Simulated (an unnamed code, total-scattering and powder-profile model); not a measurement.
# A powder scan of SrSc3Al

Simulated profile: kinematic lines, pseudo-Voigt shape with a Gaussian part from the instrument and a Lorentzian part 0.9λ/(D cos θ) + 4ε tan θ from the sample; no absorption or asymmetry.

Set-up: Co Kα1+Kα2 X-rays, λ = 1.789 Å (Kα1); 10° to 90° in steps of 0.01°; instrument width H² = U tan²θ + V tan θ + W with U = 0.00455, V = -0.00515, W = 0.00745 deg²; strongest peak 3000 counts, Poisson noise, background 5 % of it at low angle. The phase is pure SrSc3Al. A made-up structure: cell and coordinates come from a PBE relaxation of a made-up starting structure. Peaks picked from the smoothed scan:

```
2θ (°)  height  FWHM (°)
19.175     1.9     0.113
27.235    34.9     0.109
33.511   100.0     0.124
38.888    80.1     0.132
43.704     1.6     0.090
48.115    13.4     0.086
48.228     7.3     0.030
56.161    50.9     0.081
56.295    23.7     0.058
63.513     6.7     0.080
63.670     3.0     0.058
67.007    34.2     0.080
67.169    16.9     0.071
70.410    16.3     0.082
70.591     8.5     0.070
77.032     7.6     0.077
77.208     3.6     0.085
83.473     7.3     0.082
83.696     3.8     0.079
89.834     3.4     0.094
```

Picked widths are read at half the prominence, so those of peaks with close neighbours or at the end of the range are artefacts. Some picked peaks are Kα2 partners.

Q: What cell do the peaks give, and how far can it be trusted?

On cubic axes (1/d² = (h² + k² + l²)/a²) the peaks free of neighbours at other d are 27.235° = 110, 33.511° = 111, 38.888° = 200, 48.115° = 211, 56.161° = 220, 63.513° = 310, 67.007° = 311, 70.410° = 222, 77.032° = 321, 83.473° = 400, 89.834° = 411+330. Least squares on the picked positions gives a = 5.3747 Å, r.m.s. 0.0035° in 2θ. The other picked peaks are weak, overlap or lie at the end of the range, and are left out of the fit. Where Kα1 and Kα2 aren't resolved the maximum lies above the Kα1 position, which biases the cell low.

The simulation used a = 5.3747 Å in Pm-3m, with an ideal sample; 16 lines above 0.2 % of the strongest lie in the range and 20 maxima were picked. The fitted edges miss the true ones by up to 0.0000 Å.

In the true structure no condition holds for general hkl: the lattice is primitive. The space group sets no further condition on zones or rows. Absences alone leave P23, Pm-3, P432, P-43m and Pm-3m; intensities must choose among them.

Measured cost: 10 s on 4 threads of Arm Neoverse V1, shared host (unnamed code, cell relaxation, PBE, SrSc3Al, 5 atoms, k-mesh 6×6×6, cutoff 420 eV).

[Logs are printed without paths, hosts, clocks, repeated set-up lines and the standing remarks that a program may print on its own settings, such as how far it seeks lower states.]

[A formula made up here can match a known compound.]
